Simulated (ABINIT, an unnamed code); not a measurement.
Consider GeBr2, space group Fm-3m.

```cif
data_structure
_symmetry_space_group_name_H-M 'P 1'
_symmetry_Int_Tables_number 1
_cell_length_a 4.8234
_cell_length_b 4.8234
_cell_length_c 4.8234
_cell_angle_alpha 60.000
_cell_angle_beta 60.000
_cell_angle_gamma 60.000
_cell_volume 79.35
loop_
_atom_site_label
_atom_site_type_symbol
_atom_site_fract_x
_atom_site_fract_y
_atom_site_fract_z
_atom_site_occupancy
Ge1 Ge 0.00000 0.00000 0.00000 1
Br2 Br 0.25000 0.25000 0.25000 1
Br3 Br 0.75000 0.75000 0.75000 1
```

Level of theory: DFT LDA, scalar-relativistic, plane waves, HGH norm-conserving pseudopotentials, in ABINIT 10.8.3. Run with cutoff 20 Ha, 6×6×6 k-mesh, nonlocal form spherical harmonics, fixed occupations, q point (0, 0, 0), field response on, tolvrs 1.00e-10.

The structure was built from a prototype and need not be the compound's stable phase.

**Question.** Predict the Born charge (rows field, columns displacement), before the sum rule.

Neutrality makes the Born charges add up to zero, which they do to 0.01 e. The most electronegative element, Br, alone carries negative charge. Symmetry leaves 2 kinds of site among the 3 atoms, and equivalent atoms share their principal values. Mean Born charge (rows field, columns displacement), before the sum rule: Ge1 4.38, Br2 -2.19 e.

Born charge (rows field, columns displacement), before the sum rule (e), principal values of the symmetric part by kind of site:

| atom | atoms with these values | low | middle | high | mean |
| --- | --- | --- | --- | --- | --- |
| Ge1 | 1 | 4.38 | 4.38 | 4.38 | 4.38 |
| Br2 | 2 | -2.19 | -2.19 | -2.19 | -2.19 |

In full for Ge1:

```
4.38 0.00 0.00
0.00 4.38 0.00
0.00 0.00 4.38
```

Measured cost of this study's runs, whether or not they are used above (ABINIT, LDA, GeBr2, 3 atoms, k-mesh 6×6×6, cutoff 20 Ha), all on 4 MPI ranks of AMD EPYC 9R45 (Zen 5), shared host:

| run | wall time |
| --- | --- |
| single point | 2.9 s |
| zone-centre linear response | 63 s |

Each time is that of one step. Some steps read the files of earlier runs, which need not all be listed here.

[Host names and launcher messages were left out of these logs when they were recorded.]

[Logs are printed without paths, hosts, clocks, repeated set-up lines and the standing remarks that a program may print on its own settings, such as how far it seeks lower states.]

[Hosts, paths, dates, database ids (printed as entryN), source tags and the programs' standing remarks are cut or masked in the printed files.]
